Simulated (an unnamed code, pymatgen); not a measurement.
**An unknown phase: cell and symmetry from its lines**

A single-phase powder gives the lines below with Cu Kα (mean) X-rays, λ = 1.54184 Å. Its formula is Be2BiAs2. Its calculated density is 7.19 g/cm³.

The pattern is calculated, not measured: kinematic powder X-ray diffraction, neutral independent atoms without anomalous dispersion, Lorentz-polarisation factor of an unpolarised beam without monochromator (pymatgen; no thermal factor). Listed are the 25 strongest lines between 0° and 90°, the first 20.

2θ in degrees (relative intensity): 13.289 (37), 25.535 (17), 31.922 (100), 35.111 (39), 37.697 (18), 40.624 (9.4), 42.127 (22), 50.500 (16), 52.461 (5.5), 54.757 (18), 55.141 (4.3), 57.425 (4.2), 60.998 (32), 66.729 (8.9), 67.070 (8.4), 67.807 (11), 68.483 (5.8), 74.208 (5.2), 78.016 (6.5), 83.055 (6.9)

Q: What are the crystal system, the lattice parameters and the possible space groups?

The lines index on tetragonal axes, where 1/d² = (h² + k²)/a² + l²/c². Least squares over the listed lines gives 1/a² = 0.076543 and 1/c² = 0.005632 Å⁻².

| 2θ (°) | 1/d² obs | hkl | 1/d² calc |
| --- | --- | --- | --- |
| 13.289 | 0.02253 | 002 | 0.02253 |
| 25.535 | 0.08218 | 101 | 0.08217 |
| 31.922 | 0.12723 | 103 | 0.12723 |
| 35.111 | 0.15308 | 110 | 0.15309 |
| 37.697 | 0.17562 | 112 | 0.17561 |
| 40.624 | 0.20275 | 006 | 0.20275 |
| 42.127 | 0.21734 | 105 | 0.21734 |
| 50.500 | 0.30617 | 200 | 0.30617 |
| 52.461 | 0.32870 | 202 | 0.32870 |
| 54.757 | 0.35583 | 116 | 0.35584 |
| 55.141 | 0.36045 | 008 | 0.36045 |
| 57.425 | 0.38834 | 211 | 0.38835 |
| 60.998 | 0.43340 | 213 | 0.43340 |
| 66.729 | 0.50892 | 206 | 0.50892 |
| 67.070 | 0.51352 | 118 | 0.51353 |
| 67.807 | 0.52352 | 215 | 0.52351 |
| 68.483 | 0.53273 | 109 | 0.53273 |
| 74.208 | 0.61234 | 220 | 0.61234 |
| 78.016 | 0.66661 | 208 | 0.66662 |
| 83.055 | 0.73957 | 303 | 0.73957 |

Cell: a = 3.6145 Å, c = 13.3251 Å; volume 174.1 Å³.

All indices obey h+k+l=2n, so the lattice is body-centred (I). The space group sets no further condition on zones or rows. Absences alone leave I4, I-4, I4/m, I422, I4mm, I-4m2, I-42m and I4/mmm; intensities must choose among them.

Z = ρV/(1.6605 M) = 7.19 × 174.1/(1.6605 × 376.85) = 2.00, so Z = 2.

The pattern was computed from this structure, Be₂BiAs₂, I4/mmm (no. 139):

| site | atom | x | y | z |
| --- | --- | --- | --- | --- |
| 2a | Bi | 0 | 0 | 0 |
| 4e | As | 1/2 | 1/2 | 0.1435 |
| 4d | Be | 0 | 1/2 | 1/4 |

The structure is made up (other elements in a known structure type) and was relaxed with DFT (PBEsol) in that symmetry; it need not be stable.

What the underlying runs cost (Be2BiAs2), all on 4 threads of Arm Neoverse N1, shared host:

| program | run | level | atoms | k-mesh | cutoff | wall time |
| --- | --- | --- | --- | --- | --- | --- |
| pymatgen | X-ray powder pattern | – | – | – | – | 2 s |
| unnamed code | cell relaxation | PBEsol | 5 | 9×9×9 | 420 eV | 80 s |

[A formula made up here can match a known compound.]
